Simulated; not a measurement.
# Stack of Sc2CCl2 MXene under Sc2CS2 MXene, unshifted in a perpendicular field, part 2 of 3

What dipole does a perpendicular field induce in the stack of Sc2CCl2 MXene under Sc2CS2 MXene, unshifted? A positive field points along +c.

Plane-wave DFT, LDA, built-in PAW.

So far. Step 2 (Relaxation): The lattice constant a goes from 3.226 to 3.376 Å.

In doubt: Bader basins on short bonds can need a finer grid (steps 3, 8), which would bear on Bader charges.

## 3. Atoms held, field 0, start network

A sawtooth potential applies the field, turning back in the middle of the vacuum. With the dipole correction the typed value is the field outside the slab. The induced dipole is small, so the SCF threshold is tight.

The cell differs from the one that the last finished run ended in (c 61.396 → 32.287 Å).

input.yaml

```yaml
crystal:
  lattice:
    - [3.376015584, 0.0, 0.0]
    - [-1.688007792, 2.9237152593, 0.0]
    - [0.0, 0.0, 32.2869381013]
  atoms:
    - { symbol: Cl, position: [0.3333333333, 0.6666666667, 0.2787504957] }
    - { symbol: Sc, position: [0.6666666667, 0.3333333333, 0.3292245144] }
    - { symbol: C, position: [0.0, 0.0, 0.3667292656] }
    - { symbol: Sc, position: [0.3333333333, 0.6666666667, 0.40472769] }
    - { symbol: Cl, position: [0.6666666667, 0.3333333333, 0.4547167122] }
    - { symbol: S, position: [0.3333333333, 0.6666666667, 0.5469313547] }
    - { symbol: Sc, position: [0.6666666667, 0.3333333333, 0.5933704635] }
    - { symbol: C, position: [0.0, 0.0, 0.6340950229] }
    - { symbol: Sc, position: [0.3333333333, 0.6666666667, 0.6750191153] }
    - { symbol: S, position: [0.6666666667, 0.3333333333, 0.7212495043] }
kpoints:
  mp_grid: { grid: [18, 18, 1] }
  band_path:
    path: [[0, 0, 0], [0.5, 0, 0], [0.33333333, 0.33333333, 0], [0, 0, 0]]
    npoints: 16
hamiltonian:
  xc: lda
scf:
  occupations: { method: fermi_dirac, width: 0.02585 }
  convergence: { dr2_threshold: 1.0e-10 }
efield:
  axis: 3
  dipole_correction: true
  ramp_position: 0.97
  ramp_width: 0.06
  amplitude: 0
output:
  dos: { projected: true, e_range: [-6, 5] }
  bader: true
  write_potential: true
  write_density: true
  volumetric_format: npy
  elf: true
```

The run is started by

```sh
> dft run input.yaml --threads 4 --pin off --max-ram 6144MiB --backend cpu --events-out ev --progress --plain --runs-dir out
```

Numbers of over 12 decimals in the logs are rounded to 6 here.

Output:

```text
[...]
Crystal: 10 atoms, lattice volume = 318.688 Å³
Basis set: ecut = 420 eV, 6275 PW (Γ)
Bands: 49, of which v1, the nominal top of the filled ones, is band 39 counted from 1 (38 counted from 0)
Symmetry: 6 space group operations
[...]
k-points: 37 of 324 (time reversal used)
[...]
SCF iter   1: F=—  HF=-12681.435311 eV  |F-HF|=—  |Δ(HF+E_count)|=         —  Δρ=5.85e-3  dr2=3.70e-1  ethr=1.77e-3  p=-0.081 e·Å  D=-4.60e-2 V/Å  ΔV_dip=1.49 eV  dr2_dipole=5.20e-2  V_vac-E_F(+/−)=7.50/6.02 eV  ⟨swp⟩=7.0  Hψ=8401  notcnv=0  defer=16
efield: sawtooth ramp at fractional position 0.9700 (set: `efield.ramp_position`, or a place that a band, a saddle search or an elastic batch's reference lends), width 0.0600; the density the first Hamiltonian is built on has a dipole p = -0.081 e·Å; the dipole correction subtracts the counter field D = -4.60e-2 V/Å, which shifts the + side's vacuum level by +1.49 eV against the − side's; the planar-averaged density in the ramp window peaks in size at 1.5e-5 e/Å³
[...]
SCF iter   2: F=—  HF=-12683.417976 eV  |F-HF|=—  |Δ(HF+E_count)|=    1.98e0  Δρ=3.46e-2  dr2=1.52e2  ethr=4.75e-4  p=-0.038 e·Å  D=-2.17e-2 V/Å  ΔV_dip=0.70 eV  dr2_dipole=6.88e1  V_vac-E_F(+/−)=5.76/5.06 eV  ⟨swp⟩=3.7  Hψ=3403  notcnv=0  defer=139  recentre
[...]
SCF iter  17: F=-12681.368139 eV  HF=-12681.368139 eV  |F-HF|=5.09e-11  |Δ(HF+E_count)|=  2.91e-11  Δρ=1.97e-8  dr2=2.86e-12  ethr=1.00e-12  p=-0.051 e·Å  D=-2.91e-2 V/Å  ΔV_dip=0.94 eV  dr2_dipole=3.67e-13  V_vac-E_F(+/−)=6.99/6.05 eV  ⟨swp⟩=1.0  Hψ=3633  notcnv=0
SCF 1 converged in 17 iterations: F = -12681.368139 eV  dr2 = 2.86e-12
[...]
NSCF: frozen V_eff on 49 k-points
efield: sawtooth ramp at fractional position 0.9700 (kept from the solve that this one continues, or follows in the run), width 0.0600; the density the first Hamiltonian is built on has a dipole p = -0.051 e·Å; the dipole correction subtracts the counter field D = -2.91e-2 V/Å, which shifts the + side's vacuum level by +0.94 eV against the − side's; the planar-averaged density in the ramp window peaks in size at 1.4e-7 e/Å³
[...]
SCF converged after 17 iterations
Free energy (F): -12681.368139 eV
[...]
Internal energy: -12681.361693 eV  (E = F + TS)
E sigma→0 (E₀):  -12681.364916 eV
Entropy (-TS):   -0.006445 eV (-0.645 meV/atom)
Fermi energy:    1.021869 eV
Dipole field:    D = -0.029078 V/Å  (p = -0.051211 e·Å, saw-weighted, corrected)
Work function:   Φ+ = 6.9871 eV   Φ− = 6.0482 eV
Levels:          The Fermi level and band energies are counted from a zero that moves with the ramp; work functions are not
[...]
--- Band table (eV; the first three rows and the last of 37) ---
  k-point 0: bands = [... 35 lower, 1.0586, 1.0586, 1.6029, 2.5173, 2.5173, 3.4973, 3.4973, 3.7669, ... 6 higher]
  k-point 1: bands = [... 35 lower, 0.9827, 1.0262, 1.7114, 2.2383, 2.3947, 3.4420, 3.5564, 3.8019, ... 6 higher]
  k-point 2: bands = [... 35 lower, 0.9250, 0.9564, 1.6006, 1.7814, 2.1227, 3.2550, 3.7180, 3.9128, ... 6 higher]
  k-point 36: bands = [... 35 lower, -0.4225, 0.0828, 0.1377, 0.3596, 0.4075, 4.0547, 4.4058, 4.4078, ... 6 higher]
--- Bader charges: 10 sites ---
  site symbol  charge [e]  shift [e]
     0     Cl     -0.6786     0.0002
     1     Sc      1.6639     0.0005
     2      C     -1.9589     0.0005
     3     Sc      1.6673     0.0005
     4     Cl     -0.6685     0.0003
     5      S     -0.8168     0.0003
     6     Sc      1.5901     0.0006
     7      C     -1.5906     0.0006
     8     Sc      1.5889     0.0006
     9      S     -0.7968     0.0003
  estimated error of the sums over rays = 6.4e-4 e
```

It took 37 s on 4 threads of AMD EPYC 9R14 (Zen 4), shared host; peak memory 1.1 GiB; 2.4 min of CPU time.

The column dr2 measures how far the density is from self-consistency, as an energy; F and HF (Harris–Foulkes) agree once it is small.

This step gave:

- energy at zero smearing: -12681.3649 eV
- work function, upper face: 6.987 eV
- work function, lower face: 6.048 eV
- dipole along the normal: -0.05121 e·Å
- step between the vacuum levels: 0.9388 eV

Running mean over a fixed 2.5 Å (it still follows the layers) of the planar mean; the ramp of the sawtooth is left out. Table of electron's electrostatic potential energy less the Fermi level by z:

```
z (Å)  electron's electrostatic potential energy less the Fermi level (eV)
    4                                                                 6.05
    5                                                                 6.05
    6                                                                 6.03
    7                                                                 5.60
    8                                                                 1.49
    9                                                                -2.67
   10                                                                -6.74
   11                                                                -6.53
   12                                                                -6.83
   13                                                                -6.39
   14                                                                -6.33
   15                                                                -1.13
   16                                                                 2.06
   17                                                                0.457
   18                                                                -4.56
   19                                                                -6.11
   20                                                                -5.93
   21                                                                -5.95
   22                                                                -6.12
   23                                                                -4.25
   24                                                                0.994
   25                                                                 5.63
   26                                                                 6.93
   27                                                                 6.98
   28                                                                 6.99
```

The density of states has structure finer than the step of the table below, so its rows give means over 0.25 eV, whole bins alone (the curve runs from -6 to 1.99 eV). Peaks (eV: height): -3.790: 15.8, -3.570: 11.8, -2.250: 14.5, -1.530: 12.1, -1.010: 14.1, -0.820: 31.2, -0.650: 19.7.

The density of states by energy, zero at the Fermi level; means over each step:

energy (eV), density of states (states/eV a cell) and a bar:
```
    -5.50        0.0 
    -5.25        0.7 #
    -5.00        2.6 #####
    -4.75        5.1 #########
    -4.50        3.0 #####
    -4.25        3.1 ######
    -4.00        6.1 ###########
    -3.75        8.6 ###############
    -3.50        4.9 #########
    -3.25        4.9 #########
    -3.00        8.4 ###############
    -2.75        8.1 ##############
    -2.50        4.8 #########
    -2.25        7.7 ##############
    -2.00        2.6 #####
    -1.75        5.9 ###########
    -1.50        6.8 ############
    -1.25        6.5 ###########
    -1.00       10.3 ##################
    -0.75       16.9 ##############################
    -0.50        9.5 #################
    -0.25        7.6 #############
     0.00        3.8 #######
     0.25        2.6 #####
     0.50        1.5 ###
     0.75        1.6 ###
     1.00        1.3 ##
     1.25        1.3 ##
     1.50        1.2 ##
     1.75        2.0 ###
```

Projected DOS per atom over height of the atomic layer and energy from the Fermi level. Layers: Cl Sc C Sc Cl S Sc C Sc S from below.

Values in states/eV, 22 rows by 10 columns, each cell a mean:
```
0.05 0.58 0.07 0.58 0.05 0.06 0.30 0.02 0.30 0.06
0.03 0.44 0.05 0.45 0.04 0.04 0.02 0.05 0.02 0.04
0.02 0.37 0.03 0.38 0.03 0.10 0.03 0.14 0.03 0.11
0.01 0.11 0.01 0.12 0.01 0.34 0.09 0.40 0.09 0.34
0.00 0.00 0.00 0.00 0.00 0.48 0.17 0.73 0.17 0.50
0.05 0.11 0.29 0.10 0.05 0.82 0.32 1.06 0.31 0.88
0.10 0.56 1.56 0.53 0.13 1.40 0.55 1.44 0.56 1.46
0.30 1.24 3.63 1.23 0.35 1.75 1.03 2.13 1.03 1.82
0.10 0.40 1.14 0.41 0.10 1.63 0.90 1.42 0.90 1.55
0.14 0.34 1.12 0.34 0.20 1.57 0.43 0.41 0.42 1.51
0.17 0.27 0.98 0.27 0.19 0.85 0.30 0.38 0.28 0.80
0.09 0.02 0.04 0.06 0.20 1.48 0.61 1.47 0.60 1.47
1.23 0.19 0.07 0.22 1.41 0.69 0.29 0.39 0.32 0.83
2.04 0.25 0.07 0.29 2.20 1.27 0.46 0.36 0.46 1.39
1.35 0.16 0.07 0.16 1.33 0.38 0.21 0.26 0.26 0.56
3.36 0.44 0.20 0.30 2.27 0.30 0.11 0.11 0.11 0.21
2.18 0.36 0.25 0.35 2.25 0.32 0.08 0.03 0.02 0.02
1.05 0.18 0.09 0.24 1.45 0.09 0.01 0.00 0.00 0.00
1.79 0.30 0.11 0.32 1.86 0.04 0.01 0.00 0.00 0.00
0.83 0.15 0.05 0.13 0.70 0.01 0.00 0.00 0.00 0.00
0.01 0.00 0.00 0.00 0.01 0.00 0.00 0.00 0.00 0.00
0.00 0.00 0.00 0.00 0.00 0.00 0.00 0.00 0.00 0.00
```
Columns: height of the atomic layer (Å) from 9 to 23.3 (not evenly spaced); rows upwards: energy from the Fermi level (eV) from -5.96 to 1.96.

The electronic bands at the labelled points (eV, zero at the Fermi level):

```
  point  band 36  band 37  band 38  band 39  band 40  band 41  band 42  band 43
      Γ     0.04     0.04     0.58     1.50     1.50     2.48     2.48     2.75
halfway    -0.57    -0.31    -0.26     0.33     0.48     1.49     2.26     3.35
      M    -0.74    -0.57    -0.28    -0.21     0.31     0.75     1.59     3.78
halfway    -0.96    -0.84    -0.80    -0.68    -0.40     1.74     2.65     3.87
      K    -1.44    -0.94    -0.88    -0.66    -0.61     3.03     3.38     3.39
halfway    -0.67    -0.59    -0.42    -0.36     0.15     2.11     2.47     3.13
      Γ     0.04     0.04     0.58     1.50     1.50     2.48     2.48     2.75
```

Valence density in the ca plane at fractional y = 0.333, with atoms of Sc and Cl and S within 0.2 Å of it. It is the smooth field of the valence electrons, not physical close to the nuclei.

Values in e/Å³, 5 rows by 16 columns, each cell a mean:
```
0.0 0.0 0.0 0.0 0.0 0.1 0.3 2.0 0.4 0.1 0.3 1.2 0.4 0.1 0.2 1.0
0.0 0.0 0.0 0.0 0.0 0.0 0.6 6.1 1.1 0.1 0.5 1.2 0.9 0.0 0.1 3.0
0.0 0.0 0.0 0.0 0.0 0.1 0.3 2.2 0.5 0.1 0.3 1.2 0.5 0.1 0.2 1.1
0.0 0.0 0.0 0.0 0.0 0.3 0.3 0.2 0.3 0.3 0.2 0.2 0.1 0.1 0.4 0.3
0.0 0.0 0.0 0.0 0.0 0.3 0.3 0.2 0.3 0.3 0.2 0.2 0.1 0.1 0.4 0.3
```
Columns run along c (16.0 Å, from fractional 0.10 to 0.60 of the cell), rows up along a (3.4 Å). Atoms in or near the plane, at fractional coordinates: Sc at (0.33, 0.67), Cl at (0.45, 0.67), Sc at (0.59, 0.67).

ELF in the ca plane at fractional y = 0.333, with atoms of Sc and Cl and S within 0.2 Å of it. It is the smooth field of the valence electrons, not physical close to the nuclei.

Values, 5 rows by 16 columns, each cell a mean:
```
0.00 0.00 0.00 0.00 0.05 0.28 0.23 0.52 0.28 0.21 0.40 0.83 0.66 0.11 0.36 0.34
0.00 0.00 0.00 0.00 0.01 0.04 0.25 0.46 0.33 0.14 0.59 0.58 0.81 0.07 0.07 0.46
0.00 0.00 0.00 0.00 0.06 0.27 0.24 0.54 0.27 0.20 0.41 0.82 0.67 0.11 0.35 0.36
0.00 0.00 0.00 0.01 0.26 0.70 0.57 0.16 0.61 0.29 0.12 0.38 0.18 0.33 0.75 0.42
0.00 0.00 0.00 0.01 0.26 0.72 0.58 0.17 0.63 0.29 0.11 0.35 0.16 0.34 0.76 0.44
```
Columns run along c (16.0 Å, from fractional 0.10 to 0.60 of the cell), rows up along a (3.4 Å). Atoms in or near the plane, at fractional coordinates: Sc at (0.33, 0.67), Cl at (0.45, 0.67), Sc at (0.59, 0.67).

Electrostatic potential energy in the ca plane at fractional y = 0.333, with atoms of Sc and Cl and S within 0.2 Å of it. With pseudopotentials it is smooth inside the atoms' cores, unlike the true potential.

Ten even steps from '0' (-45 eV) to '9' (8 eV), each cell a mean:
```
99888886679999999876557899888876679999999999
89999851027999999862015789999842137999999999
89999830005999999840003789999722326999999999
89999840016999999851003789999732227999999999
89988874358999999874336899988863368999999999
99888888889999998887778899888888889999999999
88877889999999988888889988877889999999999999
88777789999999988889999988777789999999999999
98877888999999998888888998877888999999999999
```
Columns run along c (16.0 Å, from fractional 0.37 to 0.86 of the cell; values clipped at the 3rd and 97th percentile), rows up along a (3.4 Å). Atoms in or near the plane, at fractional coordinates: Cl at (0.45, 0.67), Sc at (0.59, 0.67), S at (0.72, 0.67).

The work function of the upper face is 6.99 eV.

## 4. Single point, field 0.03 V/Å

Changes to input.yaml since step 3:

```diff
@@ -31,6 +31,4 @@
   ramp_width: 0.06
-  amplitude: 0
+  amplitude: 0.03
 output:
-  dos: { projected: true, e_range: [-6, 5] }
-  bader: true
   write_potential: true
@@ -38,2 +36 @@
   volumetric_format: npy
-  elf: true
```

Output:

```text
[...]
Crystal: 10 atoms, lattice volume = 318.688 Å³
Basis set: ecut = 420 eV, 6275 PW (Γ)
Bands: 49, of which v1, the nominal top of the filled ones, is band 39 counted from 1 (38 counted from 0)
Symmetry: 6 space group operations
[...]
k-points: 37 of 324 (time reversal used)
[...]
k-point 0: bands = [... 35 lower, 1.0606, 1.0606, 1.6088, 2.5221, 2.5221, 3.4988, 3.4988, 3.7679, ... 6 higher]
  k-point 1: bands = [... 35 lower, 0.9872, 1.0284, 1.7172, 2.2432, 2.3996, 3.4434, 3.5579, 3.8028, ... 6 higher]
  k-point 2: bands = [... 35 lower, 0.9281, 0.9602, 1.6055, 1.7871, 2.1276, 3.2564, 3.7195, 3.9140, ... 6 higher]
  k-point 36: bands = [... 35 lower, -0.4177, 0.0875, 0.1442, 0.3641, 0.4095, 4.0556, 4.4071, 4.4094, ... 6 higher]
[key lines of the parts left out:]
SCF converged after 19 iterations
Free energy (F): -12681.366990 eV
Fermi energy:    1.026231 eV
Dipole field:    D = -0.014395 V/Å  (p = -0.025352 e·Å, saw-weighted, corrected)
```

Elapsed: 23 s, on 4 threads; peak memory 1.1 GiB.

The dipole is -0.0254 e·Å, 0.0259 e·Å from its value without field.

## 5. Atoms held, field -0.03 V/Å

Changes to input.yaml since step 4:

```diff
@@ -31,3 +31,3 @@
   ramp_width: 0.06
-  amplitude: 0.03
+  amplitude: -0.03
 output:
```

Output:

```text
[...]
Crystal: 10 atoms, lattice volume = 318.688 Å³
Basis set: ecut = 420 eV, 6275 PW (Γ)
Bands: 49, of which v1, the nominal top of the filled ones, is band 39 counted from 1 (38 counted from 0)
Symmetry: 6 space group operations
[...]
k-points: 37 of 324 (time reversal used)
[...]
k-point 0: bands = [... 35 lower, 1.0567, 1.0567, 1.5970, 2.5124, 2.5124, 3.4956, 3.4956, 3.7659, ... 6 higher]
  k-point 1: bands = [... 35 lower, 0.9780, 1.0240, 1.7056, 2.2334, 2.3898, 3.4404, 3.5548, 3.8009, ... 6 higher]
  k-point 2: bands = [... 35 lower, 0.9217, 0.9527, 1.5957, 1.7757, 2.1178, 3.2536, 3.7164, 3.9115, ... 6 higher]
  k-point 36: bands = [... 35 lower, -0.4273, 0.0781, 0.1311, 0.3550, 0.4054, 4.0538, 4.4045, 4.4061, ... 6 higher]
[key lines of the parts left out:]
SCF converged after 15 iterations
Free energy (F): -12681.370063 eV
Fermi energy:    1.017498 eV
Dipole field:    D = -0.043761 V/Å  (p = -0.077071 e·Å, saw-weighted, corrected)
```

Wall time 20 s (4 threads); peak memory 1.1 GiB.

The dipole is -0.0771 e·Å, -0.0259 e·Å from its value without field.

## 6. Atoms held, field 0.15 V/Å

Changes to input.yaml since step 5:

```diff
@@ -29,5 +29,5 @@
   dipole_correction: true
-  ramp_position: 0.97
-  ramp_width: 0.06
-  amplitude: -0.03
+  ramp_position: 0.9613
+  ramp_width: 0.0784
+  amplitude: 0.15
 output:
```

Output:

```text
[...]
Crystal: 10 atoms, lattice volume = 318.688 Å³
Basis set: ecut = 420 eV, 6275 PW (Γ)
Bands: 49, of which v1, the nominal top of the filled ones, is band 39 counted from 1 (38 counted from 0)
Symmetry: 6 space group operations
[...]
k-points: 37 of 324 (time reversal used)
[...]
k-point 0: bands = [... 35 lower, 1.0663, 1.0663, 1.6304, 2.5398, 2.5398, 3.5027, 3.5027, 3.7692, ... 6 higher]
  k-point 1: bands = [... 35 lower, 1.0028, 1.0358, 1.7384, 2.2609, 2.4172, 3.4471, 3.5618, 3.8040, ... 6 higher]
  k-point 2: bands = [... 35 lower, 0.9372, 0.9748, 1.6233, 1.8079, 2.1452, 3.2597, 3.7233, 3.9159, ... 6 higher]
  k-point 36: bands = [... 35 lower, -0.4001, 0.1043, 0.1687, 0.3803, 0.4156, 4.0568, 4.4100, 4.4134, ... 6 higher]
[key lines of the parts left out:]
SCF converged after 27 iterations
Free energy (F): -12681.370152 eV
Fermi energy:    1.041934 eV
Dipole field:    D = 0.044311 V/Å  (p = 0.078040 e·Å, saw-weighted, corrected)
```

Wall time 29 s (4 threads); peak memory 1.1 GiB.

The dipole is 0.0780 e·Å, 0.129 e·Å from its value without field.

## 7. Atoms held, field 0.25 V/Å

Changes to input.yaml since step 6:

```diff
@@ -31,3 +31,3 @@
   ramp_width: 0.0784
-  amplitude: 0.15
+  amplitude: 0.25
 output:
```

Output:

```text
[...]
Crystal: 10 atoms, lattice volume = 318.688 Å³
Basis set: ecut = 420 eV, 6275 PW (Γ)
Bands: 49, of which v1, the nominal top of the filled ones, is band 39 counted from 1 (38 counted from 0)
Symmetry: 6 space group operations
[...]
k-points: 37 of 324 (time reversal used)
[...]
k-point 0: bands = [... 35 lower, 1.0716, 1.0716, 1.6489, 2.5551, 2.5551, 3.5058, 3.5058, 3.7699, ... 6 higher]
  k-point 1: bands = [... 35 lower, 1.0147, 1.0436, 1.7566, 2.2763, 2.4325, 3.4500, 3.5648, 3.8046, ... 6 higher]
  k-point 2: bands = [... 35 lower, 0.9435, 0.9885, 1.6387, 1.8259, 2.1605, 3.2622, 3.7262, 3.9168, ... 6 higher]
  k-point 36: bands = [... 35 lower, -0.3848, 0.1190, 0.1898, 0.3942, 0.4206, 4.0575, 4.4121, 4.4165, ... 6 higher]
[key lines of the parts left out:]
SCF converged after 19 iterations
Free energy (F): -12681.382262 eV
Fermi energy:    1.055712 eV
Dipole field:    D = 0.093204 V/Å  (p = 0.164150 e·Å, saw-weighted, corrected)
```

Elapsed: 26 s, on 4 threads; peak memory 1.1 GiB.

The dipole is 0.164 e·Å, 0.215 e·Å from its value without field.

## 8. Atoms held, field -0.25 V/Å

Changes to input.yaml since step 7:

```diff
@@ -31,4 +31,6 @@
   ramp_width: 0.0784
-  amplitude: 0.25
+  amplitude: -0.25
 output:
+  dos: { projected: true, e_range: [-6, 5] }
+  bader: true
   write_potential: true
@@ -36 +38,2 @@
   volumetric_format: npy
+  elf: true
```

Output:

```text
[...]
Crystal: 10 atoms, lattice volume = 318.688 Å³
Basis set: ecut = 420 eV, 6275 PW (Γ)
Bands: 49, of which v1, the nominal top of the filled ones, is band 39 counted from 1 (38 counted from 0)
Symmetry: 6 space group operations
[...]
k-points: 37 of 324 (time reversal used)
[...]
--- Bader charges: 10 sites ---
  site symbol  charge [e]  shift [e]
     0     Cl     -0.6703     0.0002
     1     Sc      1.6663     0.0005
     2      C     -1.9558     0.0005
     3     Sc      1.6666     0.0005
     4     Cl     -0.6683     0.0003
     5      S     -0.8161     0.0003
     6     Sc      1.5899     0.0006
     7      C     -1.5917     0.0006
     8     Sc      1.5898     0.0006
     9      S     -0.8104     0.0003
  estimated error of the sums over rays = 6.3e-4 e
[key lines of the parts left out:]
SCF converged after 19 iterations
Free energy (F): -12681.407883 eV
Fermi energy:    0.986655 eV
Dipole field:    D = -0.151478 V/Å  (p = -0.266781 e·Å, saw-weighted, corrected)
```

It took 41 s on 4 threads; peak memory 1.1 GiB; 2.7 min of CPU time.

The dipole is -0.267 e·Å, -0.216 e·Å from its value without field.

(Part 2 of 3 ends here.)

[Logs are printed without paths, hosts, clocks, repeated set-up lines and the standing remarks that a program may print on its own settings, such as how far it seeks lower states.]

[Hosts, paths, dates, database ids (printed as entryN), source tags and the programs' standing remarks are cut or masked in the printed files.]

[Maps of the electrostatic potential energy from the program leave out the sawtooth potential of an applied field or a dipole correction, so their vacuum need not be flat; planar profiles and work functions include it.]
